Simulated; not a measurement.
# What other settings do to the phonons of LaP (model cell, started as CsCl type)

Wanted: the effect of changed and faulty phonon settings on LaP (model cell, started as CsCl type).

Program: an electronic-structure code. Level of theory: DFT PBE, scalar-relativistic, plane waves, PAW. Results are calculated unless marked as measured.

The structure was built from a prototype and need not be the compound's stable phase.

### 1. The starting structure

It takes space group Pm-3m (No. 221, cubic). The conventional cell has a = 3.641 Å, b = 3.641 Å, c = 3.641 Å, α = 90.00°, β = 90.00°, γ = 90.00°. La has 8 P at 3.15 Å nearest. Nearest to P lie 8 La at 3.15 Å. Farther neighbours are not listed.

### 2. Zone-centre response

The cell comes from relaxations at this level that are not shown. The zone centre comes first: it holds the modes that light can see, as far as symmetry allows. No field response is asked, since the mesh shows no gap.

Input file input.yaml:

```yaml
crystal:
  lattice:
    - [3.6414751386, 0.0, 0.0]
    - [0.0, 3.6414751386, 0.0]
    - [0.0, 0.0, 3.6414751386]
  atoms:
    - { symbol: La, position: [0.0, 0.0, 0.0] }
    - { symbol: P, position: [0.5, 0.5, 0.5] }
kpoints:
  mp_grid: { grid: [12, 12, 12] }
hamiltonian:
  xc: pbe
scf:
  occupations: { method: methfessel_paxton, width: 0.15 }
output:
  eigenvalues: true
phonons:
  method: dfpt
```

Started as:

```bash
dft run input.yaml --threads 4 --pin off --max-ram 7168MiB --backend cpu --events-out ev --progress --plain --runs-dir out
```

Numbers of over 12 decimals in the logs are rounded to 6 here.

Log:

```text
Engine: dft, aarch64-unknown-linux-gnu
Pseudopotentials: kind: paw
Pseudopotential: La, paw, valence charge 11, recommended cutoff 420 eV (normal), La.paw
Pseudopotential: P, paw, valence charge 5, recommended cutoff 420 eV (normal), P.paw
Functional definition: PBE
  parameter kappa = 0.804
  parameter beta = 0.066725
  exchange = pbe_x(kappa = kappa, mu = beta*pi^2/3)
  correlation = pbe_c(beta = beta)
Crystal: 2 atoms, lattice volume = 48.287 Å³
Basis set: ecut = 420 eV, 949 PW (Γ), exchange–correlation on 50×50×50 points (8 copies of the dense FFT grid, shifted against one another)
Bands: 12, of which v1, the nominal top of the filled ones, is band 8 counted from 1 (7 counted from 0)
Symmetry: 48 space group operations
k-points: 196 of 1728 (irreducible under 8 space group operations, time reversal used)
Non-local potential: La, projectors of the file, l = 0: 3, l = 1: 2, l = 2: 2, l = 3: 3
Non-local potential: P, projectors of the file, l = 0: 2, l = 1: 2, l = 2: 2
PAW form: soft (Blöchl's): semilocal exchange-correlation on the pseudo side does not see the compensation charge
PAW one-centre angular grid: La, 590 points (default); XC on 64 Gauss nodes
PAW one-centre angular grid: P, 110 points (default); XC on 64 Gauss nodes
Initial density: superposition of atomic densities (neutral atoms: chi_scale 0, normalization atom), corrected by the library's trained network
Initial wavefunctions: pseudopotential atomic-orbital guess
Functional: x = pbe(κ = 0.804, μ = 0.219515), c = pbe(β = 0.066725)
SCF iter   1: F=—  HF=-7008.211275 eV  |F-HF|=—  |Δ(HF+E_count)|=         —  Δρ=6.07e-3  dr2=3.32e-2  ethr=1.77e-3  ⟨swp⟩=4.3  Hψ=11883  notcnv=0
preconditioner: auto → none  [metal: Δε(μ)=0.074 eV  Ē_g=10.875 eV  σ=0.150 eV  W_gap=0.37  n_scr=6 (ndim 8)  ℏωp=20.0 eV  f_vac=0.000  D(μ)=0.54/eV (n_scr^D=0)  sad-step TF]
SCF iter   2: F=—  HF=-7008.205957 eV  |F-HF|=—  |Δ(HF+E_count)|=   5.32e-3  S|Δr|=    0.00e0  Δρ=3.37e-3  dr2=7.66e-3  ethr=2.08e-4  ⟨swp⟩=1.7  Hψ=4218  notcnv=0
SCF iter   3: F=—  HF=-7008.205884 eV  |F-HF|=—  |Δ(HF+E_count)|=   7.31e-5  S|Δr|=    0.00e0  Δρ=1.15e-3  dr2=1.63e-3  ethr=4.79e-5  ⟨swp⟩=2.8  Hψ=3842  notcnv=0
SCF iter   4: F=—  HF=-7008.205575 eV  |F-HF|=—  |Δ(HF+E_count)|=   3.09e-4  S|Δr|=    0.00e0  Δρ=2.66e-4  dr2=3.98e-5  ethr=1.02e-5  ⟨swp⟩=2.2  Hψ=3300  notcnv=0
SCF iter   5: F=—  HF=-7008.205574 eV  |F-HF|=—  |Δ(HF+E_count)|=   1.78e-6  S|Δr|=    0.00e0  Δρ=4.98e-5  dr2=5.27e-7  ethr=2.49e-7  ⟨swp⟩=2.8  Hψ=3964  notcnv=0
SCF iter   6: F=—  HF=-7008.205574 eV  |F-HF|=—  |Δ(HF+E_count)|=   6.47e-7  S|Δr|=    0.00e0  Δρ=4.58e-6  dr2=7.92e-9  ethr=3.29e-9  ⟨swp⟩=2.8  Hψ=4019  notcnv=0
SCF iter   7: F=—  HF=-7008.205574 eV  |F-HF|=—  |Δ(HF+E_count)|=   2.09e-9  S|Δr|=    0.00e0  Δρ=7.28e-7  dr2=1.20e-10  ethr=4.95e-11  ⟨swp⟩=2.1  Hψ=3340  notcnv=0
SCF iter   8: F=-7008.205574 eV  HF=-7008.205574 eV  |F-HF|=9.09e-13  |Δ(HF+E_count)|=  1.28e-10  S|Δr|=    0.00e0  Δρ=8.52e-8  dr2=1.71e-12  ethr=1.00e-12  ⟨swp⟩=8.5  Hψ=15005  notcnv=0
SCF 1 converged in 8 iterations: F = -7008.205574 eV  dr2 = 1.71e-12
  greatest PAW one-centre occupation: 0.971 electrons in one spin orbital (limit 2), on the La atom at site 0 (counted from 0), in its partial waves of l = 0
DFPT response loops at Γ: preconditioner auto → Kerker (q_TF=auto, 2.270 Å⁻¹) (partly filled bands, converged f_vac=0.000); β = 1.00, the filter's whole step (`scf.mixing.beta` (0.50) is not read by the response loops under this deck's `scf.mixing.preconditioner`; to damp them name `kerker` or `kerker_dos`, under which they read `scf.mixing.beta`, and type it under 1.00, their step now; both keys bind the ground state too); Broyden in place of MSR1
SCF converged after 8 iterations
Stability not checked: this state was not tested for a lower state beside it, because cold or Methfessel-Paxton smearing, or corrected tetrahedra, fill the levels in a way that the test cannot read (fill_not_monotonic; see scf.lower_state_search)
Free energy (F): -7008.205574 eV
Harris-Foulkes:  -7008.205574 eV  (|F-HF|=9.09e-13)
Internal energy: -7008.206865 eV  (E = F + TS)
E sigma→0 (E₀):  -7008.205897 eV
Entropy (-TS):   0.001291 eV (0.645 meV/atom)
Fermi energy:    11.297767 eV
Step filling:    the computed levels leave a gap of 0.0000 eV = 0.0 smearing widths at the electron count; against every level under it full and every level over it empty, smearing changes F+E_penalty+E_count by +0.456 meV and its σ→0 estimate by +0.133 meV
--- Per-component energies (eV) ---
  E_band       = -9.901157
  E_kinetic    = 262.136307
  E_local      = -317.673900  (includes V_loc(G=0)·N_el)
  E_nonlocal   = 130.936197
  E_hartree    = 98.064058
  E_xc         = -201.286010
  E_vxc        = -208.983768  (∫ρ·V_xc dr)
  E_paw        = -5986.936854  (= ΣΔE_a)
  E_vpaw       = -72.444124  (= ΣTr[D̂ρ^β])
  E_aug_tail   = 0.000002  (compensation charges beyond the density's cutoff)
  E_ewald      = -993.446665
  E_smearing   = 0.001291  (= −TS)
  E_closure    = -0.000000  (closes the sum)
  Σ components = -7008.205574   (vs F -7008.205574, Δ=0.00e0)
--- Band table (eV; the first three rows and the last of 196) ---
  k-point 0: bands = [... 4 lower, 1.2355, 10.5483, 10.5483, 11.4984, 11.4984, 11.4984, 13.5787, 13.5787]
  k-point 1: bands = [... 4 lower, 1.3373, 10.3602, 10.5980, 11.4271, 11.4271, 11.5614, 13.5573, 13.5769]
  k-point 2: bands = [... 4 lower, 1.6129, 9.7189, 10.7430, 11.2296, 11.2296, 11.9783, 13.4908, 13.5725]
  k-point 195: bands = [... 4 lower, 3.2617, 7.4031, 7.4031, 7.4031, 13.6042, 13.6042, 13.6042, 13.9171]
--- Phonons (Γ-DFPT): 2 representative perturbations + reference, on 196 of 1728 k-points (Σ response iterations 6) ---
  k mesh reduced under 8 symmetry operations, with k and −k counted as one. Each operation leaves every solved perturbation unchanged. A smaller set is not used because it would not reduce the number of displacements times k-points to solve
  ASR residual: 1.242e-4 → 0.000e0 eV/Å²; symmetrization residual: 2.887e-6 eV/Å²
  ASR residual per site (eV/Å²): 1.24e-4 2.32e-5
  Γ frequencies (cm⁻¹): 0.00 0.00 0.00 88.77 88.77 88.77
  non-analytic LO–TO correction: not included (Born effective charges unavailable; polar crystals: no LO–TO splitting at Γ)
```

The job ended after 8.6 s (4 threads of Arm Neoverse V2, shared host; peak memory 0.71 GiB; 31 s of CPU time).

This step gave:

* volume per atom: 24.14 Å³
* gap on the k-mesh: 0 eV
* sum-rule residual before enforcement: 1.24e-4 eV/Å²
* point group: m-3m
* highest optical mode at the zone centre (no LO-TO term): 88.77 cm⁻¹
* lowest optical zone-centre mode: 88.77 cm⁻¹

Patterns of degenerate modes are one choice out of their space. Modes at Γ, with each element's share of the kinetic energy:

```
mode  frequency (cm⁻¹)  symmetry  La %  P %
   1               0.0  acoustic    82   18
   2               0.0  acoustic    82   18
   3               0.0  acoustic    82   18
   4              88.8       T1u    18   82
   5              88.8       T1u    18   82
   6              88.8       T1u    18   82
```

Displacements in mode 4 (88.8 cm⁻¹), the largest set to 1:
```
La1  0.00  0.06 -0.22
P2   0.00 -0.28  1.00
```

Before it was imposed, the acoustic sum rule was missed by 1.2e-4 eV/Å². Small misses are needed for a sound result but don't prove that mesh and cutoff are converged. The lowest optical mode is real, 88.8 cm⁻¹.

### 3. Response at finite wavevector

Stability and thermal properties need the whole zone. Linear response on a 4×4×4 q mesh gives force constants as far as a supercell of that size would.

input.yaml, as its differences from that of step 2:

```diff
@@ -18 +18,8 @@
   method: dfpt
+  qmesh: [4, 4, 4]
+  temperatures: { t_max: 1000, t_step: 50 }
+  qpath:
+    path:
+      - [[0.0, 0.0, 0.0], [0.0, 0.5, 0.0], [0.5, 0.5, 0.0], [0.0, 0.0, 0.0], [0.5, 0.5, 0.5], [0.0, 0.5, 0.0]]
+      - [[0.5, 0.5, 0.5], [0.5, 0.5, 0.0]]
+    npoints: 10
```

Log:

```text
[...]
Crystal: 2 atoms, lattice volume = 48.287 Å³
Basis set: ecut = 420 eV, 949 PW (Γ), exchange–correlation on 50×50×50 points (8 copies of the dense FFT grid, shifted against one another)
Bands: 12, of which v1, the nominal top of the filled ones, is band 8 counted from 1 (7 counted from 0)
Symmetry: 48 space group operations
k-points: 84 of 1728
[...]
SCF iter   1: F=—  HF=-7008.211372 eV  |F-HF|=—  |Δ(HF+E_count)|=         —  Δρ=6.06e-3  dr2=3.32e-2  ethr=1.77e-3  ⟨swp⟩=4.3  Hψ=5097  notcnv=0
[...]
SCF iter   8: F=-7008.205574 eV  HF=-7008.205574 eV  |F-HF|=9.09e-13  |Δ(HF+E_count)|=  1.40e-10  S|Δr|=    0.00e0  Δρ=9.42e-8  dr2=2.51e-12  ethr=1.00e-12  ⟨swp⟩=8.5  Hψ=6464  notcnv=0
SCF 1 converged in 8 iterations: F = -7008.205574 eV  dr2 = 2.51e-12
[...]
iter 1 solved again at ethr=3.48e-8 eV; its pass at ethr=3.10e-3 eV (dr2=5.56e-6 eV) is discarded
SCF iter   1: F=—  HF=-7008.205574 eV  |F-HF|=—  |Δ(HF+E_count)|=         —  Δρ=1.42e-7  dr2=1.22e-11  ethr=3.48e-8  ⟨swp⟩=4.7  Hψ=9083  notcnv=0
eigensolver tolerance schedule: the retry pair's looser diagonalisation over-reported the residual by 456839.55 of it (diagonalisation noise at an unbounded share of the residual, at the tolerance the schedule requests for it); recorded, not acted on — ethr = c·dr2/N_el stays at c = 1.0e-1
[...]
SCF iter   2: F=—  HF=-7008.205574 eV  |F-HF|=—  |Δ(HF+E_count)|=   9.41e-8  S|Δr|=    0.00e0  Δρ=1.27e-7  dr2=1.61e-11  ethr=1.00e-12  ⟨swp⟩=3.5  Hψ=2473  notcnv=0
SCF iter   3: F=-7008.205574 eV  HF=-7008.205574 eV  |F-HF|=9.09e-13  |Δ(HF+E_count)|=    0.00e0  S|Δr|=    0.00e0  Δρ=5.63e-8  dr2=1.24e-12  ethr=1.00e-12  ⟨swp⟩=2.8  Hψ=3172  notcnv=0
SCF 2 converged in 3 iterations: F = -7008.205574 eV  dr2 = 1.24e-12
phonons: the bands overlap, so this run is a metal and interpolates without the dipole-dipole term. If the crystal is really an insulator or semiconductor, its LO-TO splitting is missing
NSCF: frozen V_eff on 84 k-points
WARN: eigensolver did not converge in 2 slots of this pass, the one above among them; of largest residual over every band (k=61): 1 band(s) unlocked (lowest unlocked band 11, counted from 0; max residual 4.35e-5 eV among the unlocked bands, 4.35e-5 eV over every band); of lowest unlocked band (k=43): band 11
[...]
DFPT response loops at q = (0, 0, 0) (fractional): preconditioner auto → Kerker (q_TF=auto, 2.270 Å⁻¹) (partly filled bands, converged f_vac=0.000); β = 1.00, the filter's whole step (`scf.mixing.beta` (0.50) is not read by the response loops under this deck's `scf.mixing.preconditioner`; to damp them name `kerker` or `kerker_dos`, under which they read `scf.mixing.beta`, and type it under 1.00, their step now; both keys bind the ground state too); Broyden in place of MSR1
[...]
SCF converged after 8 iterations
[...]
Free energy (F): -7008.205574 eV
[...]
Internal energy: -7008.206865 eV  (E = F + TS)
E sigma→0 (E₀):  -7008.205897 eV
Entropy (-TS):   0.001291 eV (0.645 meV/atom)
Fermi energy:    11.297767 eV
[...]
--- Band table (eV; the first three rows and the last of 84) ---
  k-point 0: bands = [... 4 lower, 1.2355, 10.5483, 10.5483, 11.4984, 11.4984, 11.4984, 13.5787, 13.5787]
  k-point 1: bands = [... 4 lower, 1.3373, 10.3602, 10.5980, 11.4271, 11.4271, 11.5614, 13.5573, 13.5769]
  k-point 2: bands = [... 4 lower, 1.6129, 9.7189, 10.7430, 11.2296, 11.2296, 11.9783, 13.4908, 13.5725]
  k-point 83: bands = [... 4 lower, 3.2617, 7.4031, 7.4031, 7.4031, 13.6042, 13.6042, 13.6042, 13.9171]
--- Phonons (Γ-DFPT): 2 representative perturbations + reference (Σ response iterations 6) ---
  ASR residual: 1.174e-4 → 0.000e0 eV/Å²; symmetrization residual: 3.999e-7 eV/Å²
  ASR residual per site (eV/Å²): 1.17e-4 3.37e-5
  Γ frequencies (cm⁻¹): 0.00 0.00 0.00 88.77 88.77 88.77
--- Phonons (arbitrary-q DFPT): 10 irreducible q on the 4×4×4 mesh ---
  q = [0.0000, 0.0000, 0.0000] (star 1, of the zone-centre solve; hermiticity 1.09e-6, symmetrization 1.26e-11): -0.00 0.00 0.00 88.77 88.77 88.77
  q = [0.0000, 0.0000, 0.2500] (star 6, 4 solved perturbations in 1848 linear systems a pass and spin channel, the states on 588 of 1728 k-point pairs; hermiticity 1.61e-7, symmetrization 1.31e-13): -47.47 -47.47 95.36 127.55 127.55 228.60
[...]
q = [0.0000, 0.2500, -0.5000] (star 12, 6 solved perturbations on 588 of 1728 k-point pairs; hermiticity 1.34e-7, symmetrization 1.21e-14): -69.87 71.61 118.32 118.48 194.30 246.49
[...]
sum rule: each row above includes the acoustic sum rule's correction from the zone centre's row sums; it moved no ω² by more than (0.54 cm⁻¹)²
  mesh force constants: q→R imaginary residual 1.64e-18; ASR residual 1.174e-4 → 0.000e0 eV/Å²; symmetrization residual 4.441e-15 eV/Å²
  interpolated dispersion: 62 rows × 6 modes
  density of states and harmonic sums: on the 20×20×20 q-mesh, interpolated from the force constants of a 4×4×4 supercell (no non-analytic term)
  largest difference from the sums on the solved wave vectors: F 4.72e-3 eV, S 1.49e-5 and C_V 5.87e-6 eV/K
  zero-point energy: 0.046519 eV/cell   skipped modes (ω ≤ 0): 239, of them read as no rigid motion or as one in doubt: 236 (8.179e-1 modes/cell left out, lowest -73.39 cm⁻¹)   left out of the sums: 1.36e-1 of the cell's modes: C_V's classical limit lies that fraction below 3 k_B per atom; for a crystal, a wire or a layer, F and S can be off by more, and a phonons.interpolated_qmesh denser along its periods is the remedy for the sampling
```

Wall time 4.2 min (4 threads); peak memory 1.8 GiB; 16 min of CPU time.

This step gave:

```
sum-rule residual before enforcement                    : 1.17e-4 eV/Å²
lowest frequency on the path                            : -73.39 cm⁻¹
highest frequency on the path or at a solved wavevector : 269.3 cm⁻¹
lowest mode on the q mesh (acoustic modes at Γ apart)   : -73.25 cm⁻¹
```

Frequencies (cm⁻¹) solved at each irreducible wavevector; negative means imaginary. Frequencies by wavevector, by row:

```
q in reciprocal lattice units  star  mode 1  mode 2  mode 3  mode 4  mode 5  mode 6
                        0 0 0     1       0       0       0    88.8    88.8    88.8
                     0 0 0.25     6   -47.5   -47.5    95.4   127.5   127.5   228.6
                     0 0 -0.5     3   -63.1   -63.1   133.4   149.4   149.4   269.3
                  0 0.25 0.25    12     -65    79.6      85   124.6   186.7   233.8
                  0 0.25 -0.5    12   -69.9    71.6   118.3   118.5   194.3   246.5
                  0 -0.5 -0.5     3   -73.2      73   107.9   107.9   218.9   218.9
               0.25 0.25 0.25     8    75.2    75.5    75.5   194.3   194.3   217.9
               0.25 0.25 -0.5    12    64.4      71   113.1   173.2   199.2   233.6
               0.25 -0.5 -0.5     6    64.8     105     105     173   215.1   215.1
               -0.5 -0.5 -0.5     1     106     106     106   218.1   218.1   218.1
```

Symmetry leaves 10 wavevectors to solve. The lowest mode among them, the acoustic zeros apart, lies at q = (0, -0.5, -0.5) and is imaginary, 73.2i cm⁻¹, so the energy falls along it.

### 4. Test: Anderson mixing at beta 1.5

The change under test: Anderson mixing at beta 1.5. Strong mixing can keep the SCF from settling. Against the base run the input also has no q mesh and a cap on SCF iterations.

input.yaml, the sections that differ from step 3:

```yaml
scf:
  occupations: { method: methfessel_paxton, width: 0.15 }
  max_iter: 80
  mixing: { algorithm: anderson, beta: 1.5, ndim: 1, preconditioner: none }
phonons:
  method: dfpt
# crystal, kpoints, hamiltonian, output: as in step 3
```

Log:

```text
Error: invalid value for `scf.mixing.beta`: must be finite and in (0, 1]; got 1.5
```

Elapsed: 0.01 s, on 4 threads; peak memory 0.13 GiB.

The input was rejected at the start.

The program's message: “Error: invalid value for `scf.mixing.beta`: must be finite and in (0, 1]; got 1.5”

The fault put into the input: mixing far too strong.

(Continued in part 2 of 2.)

[Logs are printed without paths, hosts, clocks, repeated set-up lines and the standing remarks that a program may print on its own settings, such as how far it seeks lower states.]

[Hosts, paths, dates, database ids (printed as entryN), source tags and the programs' standing remarks are cut or masked in the printed files.]
